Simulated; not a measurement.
# Charge trapping in a frame of liquid Al2O3 from 3000 K (175 atoms), part 2 of 4

Does an extra electron or hole in a frame of liquid Al2O3 from 3000 K (175 atoms) stay spread out, or do the atoms trap it?

Kohn-Sham DFT, PBEsol, PAW (set soft_2), plane waves.

The cell: 70 Al and 105 O. The network of bonds at the start is that of the classical potential that made the cell. Sampling is at Γ alone, for a cell whose shortest periodic width is 13 Å. The liquid is relaxed first.

So far. Step 2 (Single point at the start): The r.m.s. force at the start is 3.1 eV/Å. Step 3 (Relaxation): The relaxation converged after 54 steps, 101 eV below its start, with a largest force component of 0.057 eV/Å.

## Step 4: Single point at the relaxed geometry

One more single point at the end of the walk gives the fuller output and checks the residual forces.

Contents of input.yaml:

```yaml
crystal:
  lattice:
    - [12.8697, 0.0, 0.0]
    - [0.0, 12.8697, 0.0]
    - [0.0, 0.0, 12.8697]
  atoms:
    - { symbol: Al, position: [0.89763, 0.9948, 0.19134] }
    - { symbol: Al, position: [0.04987, 0.95703, 0.98478] }
    - { symbol: Al, position: [0.77484, 0.9542, 0.01344] }
    - { symbol: Al, position: [0.66341, 0.10612, 0.15015] }
    - { symbol: Al, position: [0.61061, 0.63209, 0.10588] }
    - { symbol: Al, position: [0.09221, 0.6668, 0.40634] }
    [... 163 atom lines left out ...]
    - { symbol: O, position: [0.90423, 0.91429, 0.97764] }
    - { symbol: O, position: [0.22472, 0.00929, 0.72083] }
    - { symbol: O, position: [0.62848, 0.02468, 0.68318] }
    - { symbol: O, position: [0.81233, 0.51876, 0.5906] }
    - { symbol: O, position: [0.61116, 0.38983, 0.70898] }
    - { symbol: O, position: [0.53009, 0.10481, 0.47812] }
kpoints:
  mp_grid: { grid: [1, 1, 1] }
hamiltonian:
  xc: pbesol
scf:
  occupations: { method: fermi_dirac, width: 0.259 }
output:
  forces: true
  stress: true
  populations: true
  dos:
    method: { smearing: { sigma: 0.08 } }
    de: 0.1
    projected: { site_lists: { Al: [Al], O: [O] } }
  eigenvalues: true
  write_density: true
  write_potential: true
  volumetric_format: npy
  elf: true
```

The run is started by

```bash
$ dft run input.yaml --threads 4 --pin off --max-ram 8192MiB --backend cpu --events-out ev --progress --plain --runs-dir out
```

Numbers of over 12 decimals in the logs are rounded to 6 here.

What it wrote:

```text
[...]
Crystal: 175 atoms, lattice volume = 2131.598 Å³
Basis set: ecut = 420 eV, 41851 PW (Γ), exchange–correlation on 180×180×180 points (8 copies of the dense FFT grid, shifted against one another)
Bands: 633, of which v1, the nominal top of the filled ones, is band 420 counted from 1 (419 counted from 0)
Symmetry: 1 space group operations
[...]
k-points: 1
[...]
SCF iter   1: F=—  HF=-95831.634692 eV  |F-HF|=—  |Δ(HF+E_count)|=         —  Δρ=1.23e-2  dr2=2.63e0  ethr=1.77e-3  ⟨swp⟩=6.0  Hψ=2897  notcnv=0  defer=40
[...]
SCF iter  10: F=-95830.888112 eV  HF=-95830.888112 eV  |F-HF|=7.04e-8  |Δ(HF+E_count)|=   8.14e-8  Δρ=1.27e-6  dr2=4.55e-8  ethr=1.19e-11  ⟨swp⟩=22.0  Hψ=4961  notcnv=0
SCF 1 converged in 10 iterations: F = -95830.888112 eV  dr2 = 4.55e-8
[...]
WARN: The input density's exchange-correlation potential varies sharply where the density is thin. Do not read a vacuum level from v_tot or v_xc, or from such a field of the output density. On a cell that repeats whose density bears no net charge and no dipole along the vacuum's axis use v_es (v_loc + v_h of the components); [...]
SCF converged after 10 iterations
Free energy (F): -95830.888112 eV
[...]
Internal energy: -95830.797962 eV  (E = F + TS)
E sigma→0 (E₀):  -95830.843037 eV
Entropy (-TS):   -0.090150 eV (-0.515 meV/atom)
Fermi energy:    5.833355 eV
[...]
--- Forces (eV/Å), atoms counted from 1 ---
  atom   1  Al    -0.01540165     0.01299877     0.00231094
  atom   2  Al     0.00124835    -0.00416593    -0.00781065
  atom   3  Al     0.00038422     0.00350505     0.00041490
  atom   4  Al    -0.00003297    -0.00073000     0.00097795
  atom   5  Al     0.00022192    -0.00419553    -0.00273785
  atom   6  Al    -0.01242101    -0.00664641    -0.01437948
  atom   7  Al    -0.01518236     0.00087330     0.00890681
  atom   8  Al     0.00380654     0.00303871    -0.00600913
  atom   9  Al    -0.00610527    -0.00470822    -0.00445645
  atom  10  Al    -0.00413750    -0.00188140     0.00721027
  atom  11  Al    -0.01098496    -0.00239898    -0.00161578
  atom  12  Al     0.01412175    -0.00573324     0.00046650
  atom  13  Al     0.00483398    -0.01044551    -0.00703359
  atom  14  Al    -0.00025098    -0.00367078     0.00056328
[...]
atom 174  O      0.00514383     0.00264719     0.00590892
  atom 175  O      0.00569951     0.00042249    -0.00058909
  max |Σ_I F_I| component: 9.22e-5 eV/Å
--- Stress (GPa, compression-positive) ---
       -2.757141       0.298497       1.426500
        0.298503      -4.210513      -1.075807
        1.426502      -1.075809      -5.473989
  P = ⅓ Tr σ = -4.1472 GPa (-41.472 kbar)
--- Band table (eV) ---
[...]
--- Löwdin populations: 175 sites ---
  site symbol       q [e]
     0     Al      1.6616
     1     Al      1.6889
     2     Al      1.6724
[...]
174      O      6.8117
  spilling = 0.008833 (of n_electrons = 840.000000)
```

The job ended after 40 s (4 threads of Intel Xeon Platinum 8488C (Sapphire Rapids), shared host; peak memory 3.5 GiB).

The program notes that the exchange-correlation potential is rough where the density is thin.

Read from the output:

- free energy: -95830.8881 eV
- free energy per atom: -547.6051 eV/atom
- SCF cycles: 10
- pressure: -4.147 GPa
- r.m.s. force component: 0.00803 eV/Å
- longest force: 0.06579 eV/Å
- Fermi energy: 5.833 eV
- gap (highest filled to lowest empty level): 2.65 eV
- spilling of the projection: 0.008833

Löwdin charges by element and coordination (they lack the spilled electrons, 0.042 e an atom on average):

```csv
element,coordination,atoms,mean charge (e),spread,least,most
Al,all,70,1.33,0.0299,1.27,1.41
Al,3,1,1.41,0,1.41,1.41
Al,4,41,1.34,0.0227,1.29,1.39
Al,5,24,1.31,0.021,1.27,1.36
Al,6,4,1.28,0.0162,1.27,1.31
O,all,105,-0.815,0.0183,-0.868,-0.776
O,2,13,-0.849,0.013,-0.868,-0.825
O,3,83,-0.812,0.0118,-0.844,-0.784
O,4,9,-0.791,0.0111,-0.818,-0.776
```

States in the cell by windows of 1 eV, zero at the Fermi level; the larger projections on atomic orbitals stand beside the total:

```
from (eV)  to (eV)  total    O p  Al p  Al s   O s
      -18      -17   25.0    0.2   3.5   1.0  20.2
      -17       -9    0.0    0.0   0.0   0.0   0.0
       -9       -8   40.9   30.1   3.0   6.7   0.8
       -8       -7   65.9   49.6   6.4   7.8   1.7
       -7       -6   84.7   66.8  11.3   4.1   1.9
       -6       -5  107.3   90.2  11.9   2.5   1.7
       -5       -4  117.8  105.3   8.5   1.2   1.4
       -4       -3  119.1  111.7   4.2   0.6   1.0
       -3       -2   80.6   76.7   2.1   0.2   0.6
       -2       -1   13.5   12.8   0.4   0.0   0.1
       -1        0    0.0    0.0   0.0   0.0   0.0
        0        1    0.1    0.0   0.0   0.0   0.0
        1        2    2.1    0.1   0.2   1.2   0.5
        2        3   10.1    1.5   3.5   2.8   1.9
        3        4   24.0    3.8  10.2   4.9   3.8
        4        5   38.6    5.5  19.1   6.0   4.8
```

The curve was stored every 0.100 eV, coarse against its broadening of 0.08 eV, so these counts are rough.

Between -21 and -18 eV lie 185 more states.

The levels nearest the highest filled one (over half full), pooled over k-points and spins:

```
level less the highest filled one (eV)  occupation
                                -0.407        2.00
                                -0.384        2.00
                                -0.301        2.00
                                -0.251        2.00
                                -0.248        2.00
                                     0        1.99
                                  2.65       0.024
                                  3.62       0.001
                                  3.89           0
                                  4.19           0
                                  4.22           0
                                  4.31           0
```

Valence density in the bc plane at fractional x = 0.230, with atoms of Al and O within 0.2 Å of it. It is the smooth field of the valence electrons, not physical close to the nuclei.

Ten steps, logarithmic in the rise over the least value, from '0' (0.0 e/Å³) to '9' (6.8 e/Å³), each cell a mean:
```
233321100013465421112333211112222222
222222211124798642123454321111223433
212334432124788632123454321111123443
211344432223444321111222211222222333
433223322222221100000000012345422223
875211112454321000000000012456432246
996310013566421000001121112344321358
875310013455320000013555321233211246
433211122333211000135787531123211123
332111221112333221235776431122211123
764211222113466542112443221111111246
985311122223467643111221233321112369
874210011112344432333212467753212357
331000000112222222333212589964222233
100000000246653222332112467643234432
100000001369975322332111233222468863
210111111368875223443221111112479974
212343221234433223444321122111256653
223455322222212222333211111100122333
433444334442111111123432111000013576
643223357874211111257764211000125899
642112469985310011369985311111125788
332212346764211001357874211222113444
233321122222222111123432211222211222
```
Columns run along b (12.9 Å), rows up along c (12.9 Å). Atoms in or near the plane, at fractional coordinates: Al at (0.27, 0.59), Al at (0.53, 0.53), Al at (0.11, 0.09), Al at (0.65, 0.22), O at (0.96, 0.13), O at (0.91, 0.32), O at (0.58, 0.09), O at (0.73, 0.43), O at (0.33, 0.33), O at (0.25, 0.10), O at (0.00, 0.51), O at (0.01, 0.72).

Electrostatic potential energy in the bc plane at fractional x = 0.230, with atoms of Al and O within 0.2 Å of it. With pseudopotentials it is smooth inside the atoms' cores, unlike the true potential.

Ten even steps from '0' (-32 eV) to '9' (11 eV), each cell a mean:
```
998999999999867899988765688887555688
767899999999300588888877788898888888
455579999888411688889888899999999986
565578988655788888899999999999999985
655789987544689999999999999988899987
247999998756789999999999999877899985
005999999756899999999999987788899970
247999998767999999999878855557899985
777889875555789999998203656656899998
767788864675589987656436755557999998
358899875554666775565589987788999985
017999987667864775565589999999888950
259999999999998987656789953588767873
999999999999999988888999710068766899
999999999996678767899999963589877899
999999999950026544689999999999951269
999999998861146454578877789999930039
899999987677888656788644458999986688
889989987668899988887467647899999988
888878888788999999998555457899999755
575555773148999999984346788999998100
765775550017999999950017999998777312
975555686468888899983248999986455578
988767899998888999998877889986465478
```
Columns run along b (12.9 Å; values clipped at the 3rd and 97th percentile), rows up along c (12.9 Å). Atoms in or near the plane, at fractional coordinates: Al at (0.27, 0.59), Al at (0.53, 0.53), Al at (0.11, 0.09), Al at (0.65, 0.22), O at (0.96, 0.13), O at (0.91, 0.32), O at (0.58, 0.09), O at (0.73, 0.43), O at (0.33, 0.33), O at (0.25, 0.10), O at (0.00, 0.51), O at (0.01, 0.72).

Filled and empty levels are parted by 2.65 eV (at Γ alone); a semilocal functional tends to put such gaps too low. In a disordered cell it changes from sample to sample and from frame to frame. Mean Löwdin charges: Al +1.33, O -0.82 e (they miss 0.88 % of the electrons, so they add up to more than the cell's charge). The largest share in the top eV of filled states is O p (97 % of the projected weight), and in the lowest eV of empty states Al s (50 % of the projected weight).

## Step 5: An extra electron, atoms held

The electron count changes by one with the atoms held: a vertical process, on a uniform background, with spin and a narrow Fermi–Dirac smearing. Its energy against the neutral cell hangs on the program's zero of potential.

Contents of input.yaml:

```yaml
crystal:
  lattice:
    - [12.8697, 0.0, 0.0]
    - [0.0, 12.8697, 0.0]
    - [0.0, 0.0, 12.8697]
  atoms:
    [... the 175 atom lines of step 4 ...]
total_charge: -1
kpoints:
  mp_grid: { grid: [1, 1, 1] }
hamiltonian:
  xc: pbesol
scf:
  occupations: { method: fermi_dirac, width: 0.01 }
  lower_state_search: "off"
output:
  forces: true
  stress: true
  populations: true
  dos:
    method: { smearing: { sigma: 0.08 } }
    de: 0.1
    projected: { site_lists: { Al: [Al], O: [O] } }
  eigenvalues: true
  write_density: true
  write_potential: true
  volumetric_format: npy
magnetization:
  spin_polarized: true
  initial_magnetization: 1
```

What it wrote:

```text
[...]
Crystal: 175 atoms, lattice volume = 2131.598 Å³
Basis set: ecut = 420 eV, 41851 PW (Γ), exchange–correlation on 180×180×180 points (8 copies of the dense FFT grid, shifted against one another)
Bands: 596, of which v1, the nominal top of the filled ones, is band 421 counted from 1 (420 counted from 0)
Symmetry: 1 space group operations
[...]
k-points: 1
[...]
Starting moments: Σ|m| = 1 μB on 175 of 175 sites
[...]
SCF iter   1: F=—  HF=-95905.858586 eV  |F-HF|=—  |Δ(HF+E_count)|=         —  Δρ=5.40e-2 (↑5.36e-2 ↓5.40e-2)  dr2=2.77e2  dr2_m=1.83e-3  M=1.000 μB ∫|m|=1.002 μB  β_m=1.00  ethr=3.10e-3  ⟨swp⟩=6.0  Hψ=5112  notcnv=0  defer=114
[...]
spin=Collinear: Resta preconditioning applied to the charge; magnetization (m = ρ↑ − ρ↓) channel mixes plain (no charge-response kernel on spin).
SCF iter   2: F=—  HF=-95841.837203 eV  |F-HF|=—  |Δ(HF+E_count)|=         —  Δρ=2.47e-2 (↑2.46e-2 ↓2.47e-2)  dr2=6.32e1  dr2_m=4.91e-4  M=0.571 μB ∫|m|=0.609 μB  β_m=0.30  ethr=3.10e-3  ⟨swp⟩=2.5  Hψ=2226  notcnv=0  defer=338
[...]
SCF iter  11: F=—  HF=-95823.915724 eV  |F-HF|=—  |Δ(HF+E_count)|=   5.62e-4  Δρ=6.41e-5 (↑6.41e-5 ↓5.65e-5)  dr2=3.53e-5  dr2_m=6.67e-5  M=0.872 μB ∫|m|=0.923 μB  β_m=0.30  ethr=1.75e-8  ⟨swp⟩=3.0  Hψ=1541  notcnv=0  defer=340
[...]
spin-set hold released at iteration 11 (site moments contracting): the magnetisation degrees of freedom join the quasi-Newton model from the next iteration; the mixer history was flushed
SCF iter  12: F=—  HF=-95823.917058 eV  |F-HF|=—  |Δ(HF+E_count)|=   1.33e-3  Δρ=5.77e-5 (↑5.77e-5 ↓4.72e-5)  dr2=3.95e-5  dr2_m=5.11e-5  M=0.889 μB ∫|m|=0.942 μB  β_m=0.65  ethr=4.20e-9  ⟨swp⟩=3.0  Hψ=1857  notcnv=0  defer=340
[...]
SCF iter  18: F=-95823.917710 eV  HF=-95823.917709 eV  |F-HF|=1.66e-8  |Δ(HF+E_count)|=   3.26e-8  Δρ=3.41e-7 (↑3.35e-7 ↓3.41e-7)  dr2=1.13e-8  dr2_m=7.33e-10  M=0.943 μB ∫|m|=1.014 μB  ethr=1.19e-11  ⟨swp⟩=21.5  Hψ=10647  notcnv=0
SCF 1 converged in 18 iterations: F = -95823.917710 eV  dr2 = 1.13e-8
[...]
SCF converged after 18 iterations
Magnetization: 0.9426 μB (420.9713 up, 420.0287 down)
Absolute magnetization: 1.0171 μB (∫|ρ↑−ρ↓|, with the PAW one-centre terms)
[...]
Per-site moments (μB) at R_I (Å): [(0.000727669, 0.717308), (0.00163576, 0.776560), (0.000971262, 0.729287), (0.00108488, 0.734089), (0.00151357, 0.732656), [...]
Free energy (F): -95823.917710 eV
[...]
Internal energy: -95823.915105 eV  (E = F + TS)
E sigma→0 (E₀):  -95823.916407 eV
Entropy (-TS):   -0.002604 eV (-0.015 meV/atom)
Fermi energy:    6.978414 eV
[...]
--- Forces (eV/Å), atoms counted from 1 ---
  atom   1  Al    -0.02095477     0.02006264    -0.05295920
  atom   2  Al    -0.06007617    -0.00471257     0.00222410
  atom   3  Al    -0.01033799    -0.00176436    -0.06440037
  atom   4  Al     0.02099384     0.04776218    -0.06035020
  atom   5  Al     0.08754250    -0.13519587    -0.14301470
  atom   6  Al    -0.03714142    -0.03688924    -0.05633396
  atom   7  Al    -0.02115148    -0.00281074    -0.01633778
  atom   8  Al    -0.02376163     0.02534228    -0.04501720
  atom   9  Al     0.03871535    -0.02237403     0.03538841
  atom  10  Al    -0.21170184    -0.28242587     0.01991822
  atom  11  Al    -0.00386610     0.04420915    -0.01748371
  atom  12  Al    -0.07470340    -0.09926793    -0.01775098
  atom  13  Al     0.00555113    -0.00356346     0.01091046
  atom  14  Al    -0.07289464    -0.00530807     0.03792494
[...]
atom 174  O     -0.08647496    -0.01193536    -0.07730287
  atom 175  O     -0.00033936    -0.01805260    -0.08118825
  max |Σ_I F_I| component: 1.00e-4 eV/Å
--- Stress (GPa, compression-positive) ---
       -2.688945       0.282693       1.419847
        0.282699      -4.165546      -1.043607
        1.419848      -1.043608      -5.368001
  P = ⅓ Tr σ = -4.0742 GPa (-40.742 kbar)
--- Band table (eV) ---
[...]
--- Löwdin populations: 175 sites ---
  site symbol       q [e]    m [muB]
     0     Al      1.6711     0.0089
     1     Al      1.7014     0.0123
     2     Al      1.6839     0.0115
[...]
174      O      6.8139     0.0014
  spilling = 0.008877 (of n_electrons = 841.000000)
```

Elapsed: 87 s, on 4 threads; peak memory 5.6 GiB; 5.6 min of CPU time.

An extra electron, atoms held: the energy stands 6.97 eV above that of the reference, with a moment of 0.94 μB.

The levels nearest the highest filled one (over half full), pooled over k-points and spins:

```csv
level less the highest filled one (eV),occupation
-2.79,1
-2.60,1
-2.60,1
0,0.971
0.0704,0.029
0.974,0
1.19,0
1.23,0
```

Spin density in the bc plane at fractional x = 0.230, with atoms of Al and O within 0.2 Å of it.

Ten even steps from '0' (-0.55 × 1e-3 e/Å³) to '9' (3.90 × 1e-3 e/Å³), each cell a mean:
```
111112222211111124432111223222222222
221111112211156113432111123333221112
111111112221001113331111122322211111
111111112332211123322111111111111111
111111112222222222221111111111111111
321111111111122222211111111111111111
961112211111112221111111111111111113
211122221111112222111111111111111111
112222222111222222211111111111111111
112232222112211123321121112221111111
211222222221111112211111122222111111
631122222222112111111111111112222112
111111112221111112211111111111222110
111111111111111222111111145111222111
111111111111111222111111111111111111
111111111113731121111222211111110001
111111111111321111111233322111125311
111111122221111111111223343221112211
111101112222111111111222256432111111
111111111111111121111112587532211111
011111100111123332113412465432211351
111111101751235553116800222222211131
111122211211245664310211111122211111
111122221111223454421111122222112222
```
Columns run along b (12.9 Å), rows up along c (12.9 Å). Atoms in or near the plane, at fractional coordinates: Al at (0.27, 0.59), Al at (0.53, 0.53), Al at (0.11, 0.09), Al at (0.65, 0.22), O at (0.96, 0.13), O at (0.91, 0.32), O at (0.58, 0.09), O at (0.73, 0.43), O at (0.33, 0.33), O at (0.25, 0.10), O at (0.00, 0.51), O at (0.01, 0.72).

[end of part 2 of 4]

[Logs are printed without paths, hosts, clocks, repeated set-up lines and the standing remarks that a program may print on its own settings, such as how far it seeks lower states.]

[Hosts, paths, dates, database ids (printed as entryN), source tags and the programs' standing remarks are cut or masked in the printed files.]
